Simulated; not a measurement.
# Random alloy of the zinc-blende GaAs-AlAs line, x = 0.125 (64 atoms): relaxation and levels of theory

Which bonds does the relaxation leave, and how do the Kohn-Sham gap, forces and pressure change with k-mesh and functional?

Calculated with an electronic-structure code: Kohn-Sham DFT, PBE, PAW (set soft_2), plane waves; cutoff 420 eV, Γ point, fermi-dirac smearing of 0.025 eV.

**The cell**

The cell holds 64 atoms: 28 Ga, 32 As and 4 Al. Its edges and angles: a = 11.495 Å, b = 11.495 Å, c = 11.495 Å, α = 90.0°, β = 90.0°, γ = 90.0°. It derives from GaAs (zinc-blende GaAs-AlAs) and AlAs, repeated 2×2×2. Zinc-blende GaAs-AlAs: 64 atoms, 4 of 32 Ga sites given to Al at random, cell and internal coordinates interpolated linearly between the end members (Vegard's rule); not relaxed, displaced by a Gaussian of 0.02 Å. Lattice constants are starting values near those of PBE.

Cell and atoms were relaxed with PBE. The walk converged after 3 steps by the program's count, with a largest force component of 0.00589 eV/Å; it began at an r.m.s. force component of 0.21 eV/Å. The edges went from 11.495, 11.495, 11.495 to 11.490, 11.487, 11.492 Å, and the volume from 23.733 to 23.702 Å³ an atom (-0.1 %).

The input of the reference single point:

```yaml
crystal:
  lattice:
    - [11.49028, -9.0e-05, 0.00023]
    - [-9.0e-05, 11.48732, -0.00015]
    - [0.00023, -0.00015, 11.49232]
  atoms:
    - { symbol: Ga, position: [0.00018, 0.00022, 0.00012] }
    - { symbol: As, position: [0.12531, 0.12537, 0.12508] }
    - { symbol: Ga, position: [0.00029, 0.25015, 0.25021] }
    - { symbol: As, position: [0.12553, 0.37559, 0.37477] }
    [... 58 atom lines left out ...]
    - { symbol: Ga, position: [0.75013, 0.7503, 0.50016] }
    - { symbol: As, position: [0.87513, 0.87529, 0.6253] }
kpoints:
  mp_grid: { grid: [1, 1, 1] }
hamiltonian:
  xc: pbe
scf:
  occupations: { method: fermi_dirac, width: 0.025 }
output:
  forces: true
  stress: true
  populations: true
  dos:
    method: { smearing: { sigma: 0.08 } }
    de: 0.05
    projected: { site_lists: { Al: [Al], As: [As], Ga: [Ga] } }
  eigenvalues: true
  write_density: true
  write_potential: true
  volumetric_format: npy
```

**Bonds after relaxation**

Bonds by pair of elements; cutoffs follow the first minimum of g(r), held within bounds set by covalent radii, and pairs that aren't listed don't count as bonded:

| pair A-B | cutoff (Å) | bonds | mean length (Å) | spread (Å) | shortest (Å) | B about A | A about B |
| --- | --- | --- | --- | --- | --- | --- | --- |
| As-Ga | 2.88 | 112 | 2.49 | 0.001 | 2.49 | 3.5 | 4 |
| As-Al | 2.88 | 16 | 2.48 | 0.001 | 2.48 | 0.5 | 4 |

How many atoms have how many bonded neighbours:

| element | mean | 4 |
| --- | --- | --- |
| Al | 4 | 4 |
| As | 4 | 32 |
| Ga | 4 | 28 |

**Levels of theory**

Single points at the relaxed geometry:

| functional | k-mesh | Kohn-Sham gap (eV) | pressure (GPa) | r.m.s. force component (eV/Å) | SCF cycles | time |
| --- | --- | --- | --- | --- | --- | --- |
| PBE | 1×1×1 | 0.331 | 0.03 | 0.002 | 9 | 1.9 min |
| PBE | 2×2×2 | 0.345 | -0.10 | 0.004 | 9 | 14 min |
| HSE06 | 1×1×1 | 1.250 | -2.03 | 0.012 | 24 | 26 min |
| r2SCAN | 1×1×1 | 0.818 | -2.55 | 0.016 | 9 | 2.9 min |
| PBEsol | 1×1×1 | 0.256 | -2.67 | 0.021 | 8 | 76 s |

The gap is that between the highest filled and lowest empty Kohn-Sham level on the run's k-points. Cutoffs: 420 eV for PBE, HSE06 and PBEsol; 500 eV for r2SCAN. Times come from shared hosts and are rough.

**Findings**

The Kohn-Sham gap is 0.33 eV with PBE on the 1×1×1 mesh and 0.34 eV on 2×2×2. On the 1×1×1 mesh HSE06 changes the gap by +0.92 eV against PBE. Carrying that shift over to the 2×2×2 mesh gives 0.34 + 0.92 = 1.26 eV, an estimate that takes the shift to be alike at all k-points. On the reference's mesh the gap changes with r2SCAN by +0.49 eV and PBEsol by -0.07 eV. Against the reference the pressure changes with HSE06 by -2.1 GPa, r2SCAN by -2.6 GPa and PBEsol by -2.7 GPa; a negative change means a smaller volume than PBE would take. The denser mesh moves the energy by -89.5 meV/atom and the pressure by -0.13 GPa, so the reference mesh, on which the relaxation ran, isn't converged.

Limits: All single points share the geometry relaxed with PBE. One random arrangement of the atoms on their sites. In some runs the program notes that it cut back its work space to fit the memory limit, the exchange threshold is loose for the stress and the SCF threshold is loose for the stress. Spin–orbit coupling is left out; it splits the top valence bands of compounds with Ge, As, Se, Sb or Te and narrows their gaps.

Wall times in the study that this comes from, which may hold more runs than are used here (AlGa7As8, 64 atoms), all on 4 threads of Intel Xeon at 2.50GHz (Skylake/Cascade Lake), shared host:

| run | level | k-mesh | cutoff | wall time |
| --- | --- | --- | --- | --- |
| SCF | PBE | 1×1×1 | 420 eV | 74 s |
| cell relaxation | PBE | 1×1×1 | 420 eV | 4.1 min |
| SCF and DOS | PBE | 1×1×1 | 420 eV | 1.9 min |
| SCF and DOS | PBE | 2×2×2 | 420 eV | 14 min |
| SCF and DOS | HSE06 | 1×1×1 | 420 eV | 26 min |
| SCF and DOS | r2SCAN | 1×1×1 | 500 eV | 2.9 min |
| SCF and DOS | PBEsol | 1×1×1 | 420 eV | 76 s |

[Logs are printed without paths, hosts, clocks, repeated set-up lines and the standing remarks that a program may print on its own settings, such as how far it seeks lower states.]

[Hosts, paths, dates, database ids (printed as entryN), source tags and the programs' standing remarks are cut or masked in the printed files.]
